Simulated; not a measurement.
# Calculated records

```
! title: GeSe (model cell, started as zinc blende): from the cell to its phonons
! method: DFT PBEsol, scalar-relativistic, plane waves, PAW
! program: unnamed code
! settings of one run: cutoff 420 eV, 12×12×12 k-mesh, 4×4×4 q-mesh, Methfessel-Paxton occupations, smearing width 0.15 eV
! cost: 4 runs, 15 min in all on 4 threads of Arm Neoverse N1, shared host (the runs of this entry)
! notes: The structure was built from a prototype and need not be the compound’s stable phase. The program’s warnings: eigensolver not converged, phonon interpolation lacks quadrupole term and vibrations at or below zero. Where the functional closes the gap at Γ, the partly filled states at that one point of a Γ-centred mesh soften the zone-centre modes by up to a few per cent. With no gap, or one that is small against the smearing, the frequencies hang on the k mesh and the smearing, most of all near Kohn anomalies. A semilocal functional can close a gap that the real compound would have, so the metallic treatment may be an artefact of the level. A phonon run warned that its eigensolver left some bands unconverged in a pass. [rest of the remark cut]
! space group after relaxation (within 0.01 Å): F-43m
! volume per atom: 30.3 Å³
! electronic character: no gap on this mesh
! highest optical mode at the zone centre (no LO-TO term): 137 cm⁻¹
! lowest optical zone-centre mode: 137 cm⁻¹
! lowest mode on the q mesh (acoustic modes at Γ apart): -70.2 cm⁻¹
! highest frequency on the path or at a solved wavevector: 164 cm⁻¹
! imaginary modes on the 4×4×4 q mesh: yes
CELL_PARAMETERS angstrom
0.00000 3.11586 3.11586
3.11586 0.00000 3.11586
3.11586 3.11586 0.00000
ATOMIC_POSITIONS crystal
Ge 0.00000 0.00000 0.00000
Se 0.25000 0.25000 0.25000
```

[Logs are printed without paths, hosts, clocks, repeated set-up lines and the standing remarks that a program may print on its own settings, such as how far it seeks lower states.]

[Hosts, paths, dates, database ids (printed as entryN), source tags and the programs' standing remarks are cut or masked in the printed files.]
